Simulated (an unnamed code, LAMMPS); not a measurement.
# Glassy CaAl2SiO6 (110 atoms): cheaper and dearer calculations compared, part 2 of 4

Aim: see how far forces, energy, pressure and gap of glassy CaAl2SiO6 (110 atoms) move when the settings change, and what each change costs. A setting counts as converged where the r.m.s. difference of forces stays under 1 % of the r.m.s. force.

unnamed code; Kohn-Sham DFT, PBE, PAW (set soft_2), plane waves.

The cell: 22 Al, 11 Ca, 66 O and 11 Si. The quench rate of 10 K/ps far exceeds what a furnace or splat quench reaches. The network of bonds at the start is that of the classical potential that made the cell. The Brillouin zone is sampled at Γ only, in a cell whose shortest periodic width is 11 Å.

So far. Step 3 (Plane-wave single point): The r.m.s. force component of 1.0 eV/Å and the pressure of 9.1 GPa set the scale for the differences below.

## 4. Support functions low

The cell is solved in localised support functions.

This step: Kohn-Sham DFT, PBE, PAW (set soft_2), localised support functions (low) (unnamed code).

input.yaml reads:

```yaml
crystal:
  lattice:
    - [11.0538, 0.0, 0.0]
    - [0.0, 11.0538, 0.0]
    - [0.0, 0.0, 11.0538]
  atoms:
    [... the 110 atom lines of step 3 ...]
kpoints:
  mp_grid: { grid: [1, 1, 1] }
hamiltonian:
  xc: pbe
scf:
  occupations: { method: fixed }
  eigensolver: { kind: { support_functions: { accuracy: low } } }
  max_iter: 150
output:
  forces: true
  stress: true
  populations: true
  dos:
    method: { smearing: { sigma: 0.08 } }
    de: 0.1
    projected: { site_lists: { Al: [Al], Ca: [Ca], O: [O], Si: [Si] } }
  eigenvalues: true
```

The run is started by

```console
> dft run input.yaml --threads 8 --pin off --max-ram 15872MiB --backend cpu --events-out ev --progress --plain --runs-dir out
```

Numbers of over 12 decimals in the logs are rounded to 6 here.

Output:

```text
Warning: scf.eigensolver.kind.support_functions: disabling space-group detection — the functions' gradient is summed over unrotated k-points, so no spatial operation reduces the k-mesh or symmetrises the density; time reversal is kept, so that k and −k are solved as one point where they differ and the mesh holds both, and exact exchange and, on two spinor components, a DFT+U term hold to it where the run has them: [...]
settings of this run that can trade accuracy for cost: scf.eigensolver.kind.support_functions; scf.eigensolver.kind.support_functions.accuracy: low [...]
[...]
Crystal: 110 atoms, lattice volume = 1350.625 Å³
Basis set: ecut = 420 eV, 26529 PW (Γ), exchange–correlation on 150×150×150 points (8 copies of the dense FFT grid, shifted against one another)
Bands: 370, of which v1, the nominal top of the filled ones, is band 308 counted from 1 (307 counted from 0)
Symmetry: 1 space group operations
k-points: 1
[...]
SCF iter   1: F=—  HF=-76380.837531 eV  |F-HF|=—  |Δ(HF+E_count)|=         —  Δρ=1.10e-1  dr2=1.85e2  ethr=1.00e-1
[...]
SCF iter  12: F=—  HF=-76400.114531 eV  |F-HF|=—  |Δ(HF+E_count)|=   5.36e-3  Δρ=4.90e-5  dr2=4.15e-5  ethr=1.86e-8  κ⁻¹=5.2e-5(r=7)
SCF iter  13: F=-76400.118725 eV  HF=-76400.118726 eV  |F-HF|=6.43e-7  |Δ(HF+E_count)|=   4.19e-3  Δρ=1.76e-5  dr2=5.86e-6  ethr=6.74e-9
SCF 1 converged in 13 iterations: F = -76400.167807 eV  dr2 = 5.86e-6
[...]
output.dos: on the support functions the solved levels are converged up to 6.151 eV from the Fermi level, so that the curves end at 5.652 eV, below the run's highest bands: a larger scf.n_extra_bands or scf.max_iter (beside forces or a stress its default or more) can extend them
SCF converged after 13 iterations
Stability not checked: this state was not tested for a lower state beside it, because the mixer in use, unlike msr1, does not test its closes by its own steps (another_mixer; see scf.mixing.algorithm and scf.lower_state_search)
Free energy (F): -76400.167807 eV
[...]
Internal energy: -76400.167807 eV  (E = F + TS)
E sigma→0 (E₀):  -76400.167807 eV
Fermi energy:    5.710456 eV
[...]
Σ components = -76400.167807   (vs F -76400.167807, Δ=0.00e0)
--- Forces (eV/Å), atoms counted from 1 ---
  atom   1  Al     0.15651904    -0.02860863    -1.46583141
  atom   2  Al     0.28685028    -1.88513981     0.62009698
  atom   3  Al     0.32842924     0.00715122    -0.03310981
  atom   4  Al    -0.22081669    -0.81948491     0.47000738
[...]
atom 110  Si     1.14666102     1.16343645    -0.68396759
  max |Σ_I F_I| component: 7.56e-3 eV/Å
--- Stress (GPa, compression-positive) ---
        7.900954       1.202236       0.296436
        1.202235      10.207798       0.514065
        0.296430       0.514061       9.315397
  P = ⅓ Tr σ = 9.1414 GPa (91.414 kbar)
--- Band table (eV) ---
[...]
--- Löwdin populations: 110 sites ---
  site symbol       q [e]
     0     Al      1.7250
     1     Al      1.6766
     2     Al      1.5924
[...]
109     Si      2.3190
  spilling = 0.012048 (of n_electrons = 616.000000)
[...]
```

Elapsed: 54 s, on 8 threads of Intel Xeon Platinum 8375C at 2.90GHz (Ice Lake), shared host; peak memory 3 GiB.

The program notes that the band table was not solved further than the SCF left it and it switched symmetry off.

Keys that differ from the reference: support_functions.accuracy = "low" and scf.max_iter = 150.

Forces differ from the reference by 0.89 meV/Å r.m.s., 0.085 % of their size, well within a tolerance of 1 %; the energy by -4.3 meV/atom. It took 54 s and 13 cycles; the reference's time can't be set against it, since the two runs asked for unlike analyses.

## 5. Functional PBEsol

PBEsol restores the gradient expansion of exchange for slowly varying densities and usually gives shorter bonds in solids than PBE.

This step: Kohn-Sham DFT, PBEsol, PAW (set soft_2), plane waves (unnamed code).

input.yaml, the sections that differ from step 4:

```yaml
hamiltonian:
  xc: pbesol
scf:
  occupations: { method: fixed }
output:
  forces: true
  stress: true
  populations: intrinsic
  dos:
    method: { smearing: { sigma: 0.08 } }
    de: 0.1
    projected: { site_lists: { Al: [Al], Ca: [Ca], O: [O], Si: [Si] } }
  eigenvalues: true
# crystal, kpoints: as in step 4
```

Output:

```text
[...]
Crystal: 110 atoms, lattice volume = 1350.625 Å³
Basis set: ecut = 420 eV, 26529 PW (Γ), exchange–correlation on 150×150×150 points (8 copies of the dense FFT grid, shifted against one another)
Bands: 418, of which v1, the nominal top of the filled ones, is band 308 counted from 1 (307 counted from 0)
Symmetry: 1 space group operations
[...]
k-points: 1
[...]
SCF iter   1: F=—  HF=-75270.071112 eV  |F-HF|=—  |Δ(HF+E_count)|=         —  Δρ=1.25e-2  dr2=1.74e0  ethr=1.77e-3  ⟨swp⟩=7.0  Hψ=1489  notcnv=0  defer=107
[...]
SCF iter   9: F=—  HF=-75269.605664 eV  |F-HF|=—  |Δ(HF+E_count)|=   1.05e-6  Δρ=4.93e-6  dr2=3.35e-7  ethr=3.14e-10  ⟨swp⟩=2.0  Hψ=598  notcnv=0  defer=107
SCF iter  10: F=-75269.605664 eV  HF=-75269.605664 eV  |F-HF|=7.60e-8  |Δ(HF+E_count)|=   2.19e-7  Δρ=1.65e-6  dr2=5.33e-8  ethr=1.62e-11  ⟨swp⟩=20.0  Hψ=3109  notcnv=0
SCF 1 converged in 10 iterations: F = -75269.605664 eV  dr2 = 5.33e-8
[...]
SCF converged after 10 iterations
Free energy (F): -75269.605664 eV
[...]
Internal energy: -75269.605664 eV  (E = F + TS)
E sigma→0 (E₀):  -75269.605664 eV
Fermi energy:    5.565400 eV
[...]
Σ components = -75269.605664   (vs F -75269.605664, Δ=0.00e0)
--- Forces (eV/Å), atoms counted from 1 ---
  atom   1  Al     0.17138707    -0.03601166    -1.46057616
  atom   2  Al     0.26552203    -1.83229396     0.63607176
  atom   3  Al     0.35407194     0.00800237    -0.03759417
  atom   4  Al    -0.22675324    -0.79399531     0.48445878
[...]
atom 110  Si     1.15500076     1.12623631    -0.66262243
  max |Σ_I F_I| component: 1.39e-4 eV/Å
--- Stress (GPa, compression-positive) ---
        4.365491       1.141320       0.335957
        1.141321       6.562896       0.455934
        0.335955       0.455935       5.815004
  P = ⅓ Tr σ = 5.5811 GPa (55.811 kbar)
--- Band table (eV) ---
[...]
--- intrinsic populations: 110 sites ---
  site symbol       q [e]
     0     Al      1.7645
     1     Al      1.7112
     2     Al      1.6298
[...]
109     Si      2.3619
  spilling = 0.000000 (of n_electrons = 616.000000)
```

It took 8.8 s on 8 threads; peak memory 2 GiB.

Forces differ from the reference by 40 meV/Å r.m.s., 3.8 % of their size; the pressure by -3.5 GPa and the gap by -0.077 eV.

## 6. Cutoff 250 eV

The basis is cut, and this run measures the price in accuracy. It goes from 420 to 250 eV.

This step: Kohn-Sham DFT, PBE, PAW (set soft_2), plane waves (unnamed code).

input.yaml, the sections that differ from step 5:

```yaml
hamiltonian:
  xc: pbe
output:
  forces: true
  stress: true
  populations: true
  dos:
    method: { smearing: { sigma: 0.1 } }
    de: 0.1
    projected: { site_lists: { Al: [Al], Ca: [Ca], O: [O], Si: [Si] } }
  eigenvalues: true
basis:
  ecutwfc: "250 eV"
# crystal, kpoints, scf: as in step 5
```

Output:

```text
Warning: basis.ecutwfc = 250 eV is below the records' recommended 420 eV, and the density's cutoff is lower with it unless basis.ecutrho_ratio is high enough to keep the records' density cutoff: compare with a run at a higher cutoff
[...]
Crystal: 110 atoms, lattice volume = 1350.625 Å³
Basis set: ecut = 250 eV, 12149 PW (Γ), exchange–correlation on 120×120×120 points (8 copies of the dense FFT grid, shifted against one another)
Bands: 418, of which v1, the nominal top of the filled ones, is band 308 counted from 1 (307 counted from 0)
Symmetry: 1 space group operations
[...]
k-points: 1
[...]
SCF iter   1: F=—  HF=-76276.179149 eV  |F-HF|=—  |Δ(HF+E_count)|=         —  Δρ=5.16e-2  dr2=1.14e1  ethr=1.77e-3  ⟨swp⟩=6.0  Hψ=1477  notcnv=0  defer=108
[...]
SCF iter  11: F=-76273.859894 eV  HF=-76273.859894 eV  |F-HF|=2.09e-8  |Δ(HF+E_count)|=   1.11e-8  Δρ=1.89e-6  dr2=4.29e-8  ethr=1.62e-11  ⟨swp⟩=19.0  Hψ=3210  notcnv=0
SCF 1 converged in 11 iterations: F = -76273.859894 eV  dr2 = 4.29e-8
[...]
SCF converged after 11 iterations
Free energy (F): -76273.859894 eV
[...]
Internal energy: -76273.859894 eV  (E = F + TS)
E sigma→0 (E₀):  -76273.859894 eV
Fermi energy:    5.723897 eV
[...]
--- Forces (eV/Å), atoms counted from 1 ---
  atom   1  Al     0.07105867     0.01454424    -1.38219376
  atom   2  Al     0.19252689    -1.85512196     0.63707382
  atom   3  Al     0.33604365     0.06544535     0.03437338
  atom   4  Al    -0.10005979    -0.77299466     0.47243733
  atom   5  Al     0.17390526     1.17391709     1.19975757
  atom   6  Al     0.08181700     0.20371234    -0.31675733
  atom   7  Al    -0.08502501     0.27355991    -0.00326916
  atom   8  Al     0.05062899    -2.34555339    -0.51263363
  atom   9  Al     1.12710427     0.50829620     0.39987260
  atom  10  Al    -0.07874798     2.23059106     1.35394981
  atom  11  Al     1.06563347     1.02053700     0.93801758
  atom  12  Al    -0.87294095     0.01252958    -0.67087935
  atom  13  Al     0.18947066     0.31918555    -0.58761955
  atom  14  Al    -0.07155105    -0.68991297     1.84414268
[...]
atom 109  Si     0.55162248     0.74475021     0.79459651
  atom 110  Si     1.12399465     1.17177334    -0.73297697
  max |Σ_I F_I| component: 7.16e-4 eV/Å
--- Stress (GPa, compression-positive) ---
       10.260422       1.213355       0.245465
        1.213356      12.623449       0.455743
        0.245461       0.455744      11.525023
  P = ⅓ Tr σ = 11.4696 GPa (114.696 kbar)
--- Band table (eV) ---
[...]
--- Löwdin populations: 110 sites ---
  site symbol       q [e]
     0     Al      1.6874
     1     Al      1.6382
     2     Al      1.5532
[...]
109     Si      2.2868
  spilling = 0.010490 (of n_electrons = 616.000000)
```

Wall time 5.3 s (8 threads); peak memory 1.2 GiB.

The program notes that the cutoff lies under the one recommended for these potentials.

Forces differ from the reference by 119 meV/Å r.m.s., 11 % of their size, far over a tolerance of 1 %; the energy by +1144 meV/atom, the pressure by +2.3 GPa and the gap by -0.10 eV. The setting is coarser than the default on purpose.

## 7. Functional HSE06

HSE06 mixes in a quarter of exact exchange at short range, which counters self-interaction, at a higher cost.

This step: Kohn-Sham DFT, HSE06, PAW (set soft_2), plane waves (unnamed code).

input.yaml, the sections that differ from step 6:

```yaml
hamiltonian:
  xc: hse06
output:
  forces: true
  stress: true
  populations: true
  dos:
    method: { smearing: { sigma: 0.08 } }
    de: 0.1
    projected: { site_lists: { Al: [Al], Ca: [Ca], O: [O], Si: [Si] } }
  eigenvalues: true
# crystal, kpoints, scf: as in step 6
# basis: removed
```

Output:

```text
Warning: output.stress: scf.convergence.dr2_threshold = 1e-7 eV (the SCF's general default) is looser than the 1.6e-9 eV advised for a printed stress (1e-10 eV for each atom of the cell: 110, of which 16 are counted). What an SCF threshold leaves in a stress goes as its square root, and in the free energy as the threshold itself, and one threshold admits the most on a small cell: [...]
Warning: output.stress: scf.exx.energy_threshold = 1e-6 eV is looser than the 1.6e-7 eV advised for a stress under a hybrid functional (1e-8 eV for each atom of the cell: 110, of which 16 are counted). Every SCF of the exchange loop can meet its threshold on dr2 while the loop round them stops early: [...]
exact exchange: scf.exx.singularity resolves to wigner_seitz, which cuts the screened interaction at the faces of the exchange supercell's Wigner-Seitz cell, so that each pair interacts once, at the shortest of its separations (the periodic images that this leaves out come, [...]
[...]
davidson cushion auto → on  (no smearing: the cushion is to keep the highest requested band from converging to the state above it; pin scf.eigensolver.cushion to override)
Crystal: 110 atoms, lattice volume = 1350.625 Å³
Basis set: ecut = 420 eV, 26529 PW (Γ), exchange–correlation on 150×150×150 points (8 copies of the dense FFT grid, shifted against one another)
Bands: 418, of which v1, the nominal top of the filled ones, is band 308 counted from 1 (307 counted from 0)
Symmetry: 1 space group operations
[...]
k-points: 1
[...]
SCF iter   1: F=—  HF=-76399.561890 eV  |F-HF|=—  |Δ(HF+E_count)|=         —  Δρ=2.07e-3  dr2=6.95e-2  ethr=1.77e-3  ⟨swp⟩=10.0  Hψ=2659  notcnv=0
[...]
SCF iter   4: F=-76399.583923 eV  HF=-76399.583865 eV  |F-HF|=5.78e-5  |Δ(HF+E_count)|=   3.32e-3  Δρ=2.81e-4  dr2=7.42e-4  ethr=4.13e-7  ⟨swp⟩=4.0  Hψ=1252  notcnv=0
SCF 1 stopped early in 4 iterations: F = -76399.583923 eV  dr2 = 7.42e-4
[...]
Exchange kernel: α = 0.2500, screened, ω = 0.2079 Å⁻¹, Wigner–Seitz truncation, v(0) = 950.0682 eV·Å³, q-mesh 1×1×1, nearest image of the exchange supercell L = 11.05 Å, pair-density grid 54×54×54, without the augmentation charges, whose exchange is taken in its separable form (sized by the pseudopotential files, 75×75×75 at the most)
Frozen-core exchange: fock
SCF iter   1: F=—  HF=-76417.725458 eV  |F-HF|=—  |Δ(HF+E_count)|=         —  Δρ=7.11e-3  dr2=7.49e-1  ethr=1.20e-6  ⟨swp⟩=11.0  Hψ=2527  notcnv=0
[...]
iter 7 solved again at ethr=4.15e-9 eV; its pass at ethr=1.48e-7 eV (dr2=2.56e-5 eV) is discarded
SCF iter   7: F=-76417.651894 eV  HF=-76417.651917 eV  |F-HF|=2.26e-5  |Δ(HF+E_count)|=   2.53e-4  Δρ=4.69e-5  dr2=2.92e-5  ethr=4.15e-9  ⟨swp⟩=4.0  Hψ=1937  notcnv=0
SCF 2 stopped early in 7 iterations: F = -76417.651894 eV  dr2 = 2.92e-5
  Residual-converged pass: ⟨swp⟩=4.0  Hψ=1120  notcnv=0  max |occ|·‖R‖ = 6.2e-6 eV (tolerance 6.7e-6 eV)  dr2=2.88e-5  dr2_onsite=1.54e-6  max |Δocc| = 0.0e0
[...]
hybrid outer 1: dexx = +2.265e-1 eV, tail = 2.62e-4 eV
[...]
Frozen-core exchange: fock
SCF iter   1: F=—  HF=-76417.649178 eV  |F-HF|=—  |Δ(HF+E_count)|=         —  Δρ=3.33e-5  dr2=1.02e-5  ethr=2.13e-7  ⟨swp⟩=8.0  Hψ=1149  notcnv=0
[...]
SCF iter   5: F=-76417.649182 eV  HF=-76417.649182 eV  |F-HF|=7.28e-10  |Δ(HF+E_count)|=   4.13e-9  Δρ=6.73e-7  dr2=5.81e-9  ethr=4.29e-12 (applied; sched 4.08e-12)  ⟨swp⟩=4.0  Hψ=1026  notcnv=0
SCF 3 converged in 5 iterations: F = -76417.649182 eV  dr2 = 5.81e-9
[...]
hybrid outer 2: dexx = +4.087e-6 eV, tail = 4.43e-8 eV, Δε = 2.43e-3 eV (about 3.34e-5 eV left of the loop's levels), ΔF = 4.03e-3 eV/Å (tail 2.68e-4)
hybrid SCF converged: 2 outer / 12 inner (+4 warm-up), last move |dexx| = 4.09e-6 eV, tail = 4.43e-8 eV
[...]
Free energy (F): -76417.649182 eV
Frozen-core exchange: fock
[...]
Internal energy: -76417.649182 eV  (E = F + TS)
E sigma→0 (E₀):  -76417.649182 eV
Fermi energy:    4.607809 eV
[...]
Σ components = -76417.649182   (vs F -76417.649182, Δ=0.00e0)
--- Forces (eV/Å), atoms counted from 1 ---
  atom   1  Al     0.20283422    -0.16911290    -1.55901118
  atom   2  Al     0.37273599    -1.89334462     0.57442158
  atom   3  Al     0.26052259     0.07278459     0.01453696
  atom   4  Al    -0.30004057    -0.93000738     0.49321103
[...]
atom 110  Si     1.13514751     1.20448481    -0.78928545
  max |Σ_I F_I| component: 2.62e-4 eV/Å
--- Stress (GPa, compression-positive) ---
        3.350437       1.227607       0.396813
        1.227607       5.370252       0.521265
        0.396811       0.521264       4.971698
  P = ⅓ Tr σ = 4.5641 GPa (45.641 kbar)
--- Band table (eV) ---
[...]
--- Löwdin populations: 110 sites ---
  site symbol       q [e]
     0     Al      1.6729
     1     Al      1.6226
     2     Al      1.5413
[...]
109     Si      2.2578
  spilling = 0.011672 (of n_electrons = 616.000000)
```

It took 2.4 min on 8 threads; peak memory 4.5 GiB.

The program notes that the exchange threshold is loose for the stress and the SCF threshold is loose for the stress.

Forces differ from the reference by 148 meV/Å r.m.s., 14 % of their size; the pressure by -4.6 GPa and the gap by +1.5 eV. It took 2.4 min and 16 cycles; the reference's time can't be set against it, since the two runs asked for unlike analyses.

The run gave:

* free energy: -76417.6492 eV
* free energy per atom: -694.7059 eV/atom
* SCF cycles: 16
* pressure: 4.564 GPa
* r.m.s. force component: 0.9896 eV/Å
* longest force: 3.54 eV/Å
* Fermi energy: 4.608 eV
* gap (highest filled to lowest empty level): 4.736 eV
* spilling of the projection: 0.01167

Length of the force by element and coordination:

```csv
element,coordination,atoms,mean length of the force (eV/Å),spread,least,most
Al,all,22,1.52,0.624,0.271,2.90
Al,4,20,1.45,0.615,0.271,2.90
Al,5,2,2.20,0.0204,2.18,2.22
Ca,all,11,1.20,0.384,0.773,2.07
Ca,5,1,0.987,0,0.987,0.987
Ca,6,2,1.16,0.185,0.974,1.34
Ca,7,4,1.48,0.396,0.997,2.07
Ca,8,4,1.00,0.315,0.773,1.54
O,all,66,1.52,0.688,0.403,3.48
O,2,8,1.63,0.449,1.03,2.59
O,3,40,1.46,0.671,0.403,3.23
O,4,15,1.57,0.770,0.655,3.48
O,5,3,1.72,0.885,0.826,2.93
Si,all,11,2.22,0.874,0.820,3.54
```

Löwdin charges by element and coordination (they lack the spilled electrons, 0.065 e an atom on average):

| element | coordination | atoms | mean charge (e) | spread | least | most |
| --- | --- | --- | --- | --- | --- | --- |
| Al | all | 22 | 1.34 | 0.0551 | 1.21 | 1.46 |
| Al | 4 | 20 | 1.35 | 0.0556 | 1.21 | 1.46 |
| Al | 5 | 2 | 1.30 | 0.0012 | 1.30 | 1.30 |
| Ca | all | 11 | 1.82 | 0.0205 | 1.78 | 1.86 |
| Ca | 5 | 1 | 1.83 | 0 | 1.83 | 1.83 |
| Ca | 6 | 2 | 1.81 | 0.0252 | 1.78 | 1.83 |
| Ca | 7 | 4 | 1.82 | 0.0182 | 1.80 | 1.85 |
| Ca | 8 | 4 | 1.83 | 0.0187 | 1.81 | 1.86 |
| O | all | 66 | -0.935 | 0.0728 | -1.15 | -0.834 |
| O | 2 | 8 | -0.889 | 0.0269 | -0.940 | -0.863 |
| O | 3 | 40 | -0.925 | 0.0693 | -1.12 | -0.834 |
| O | 4 | 15 | -0.981 | 0.0783 | -1.15 | -0.855 |
| O | 5 | 3 | -0.977 | 0.024 | -1.01 | -0.949 |
| Si | all | 11 | 1.76 | 0.0356 | 1.71 | 1.82 |

States in the cell by windows of 1 eV, zero at the Fermi level; the larger projections on atomic orbitals stand beside the total:

| from (eV) | to (eV) | total | O p |
| --- | --- | --- | --- |
| -14 | -11 | 0.0 | 0.0 |
| -11 | -10 | 0.3 | 0.2 |
| -10 | -9 | 8.6 | 6.0 |
| -9 | -8 | 11.3 | 8.2 |
| -8 | -7 | 21.4 | 16.4 |
| -7 | -6 | 35.5 | 27.9 |
| -6 | -5 | 44.4 | 36.4 |
| -5 | -4 | 58.0 | 50.0 |
| -4 | -3 | 69.2 | 63.2 |
| -3 | -2 | 72.7 | 68.4 |
| -2 | -1 | 53.8 | 51.2 |
| -1 | 0 | 20.5 | 19.5 |
| 0 | 1 | 0.4 | 0.4 |
| 1 | 4 | 0.0 | 0.0 |
| 4 | 5 | 2.0 | 0.0 |

The curve was stored every 0.10 eV, coarse against its broadening of 0.08 eV, so these counts are rough.

With fixed occupations the program's Fermi level is the highest filled level; weight inside the gap is the broadening of levels at its edges.

Between -26 and -14 eV lie 198 more states.

The levels nearest the highest filled one (over half full), pooled over k-points and spins:

```csv
level less the highest filled one (eV),occupation
-0.644,2
-0.596,2
-0.555,2
-0.467,2
-0.337,2
0,2
4.74,0
5.73,0
5.92,0
6.31,0
6.36,0
6.50,0
```

(Continued in part 3 of 4.)

[Logs are printed without paths, hosts, clocks, repeated set-up lines and the standing remarks that a program may print on its own settings, such as how far it seeks lower states.]

[Hosts, paths, dates, database ids (printed as entryN), source tags and the programs' standing remarks are cut or masked in the printed files.]
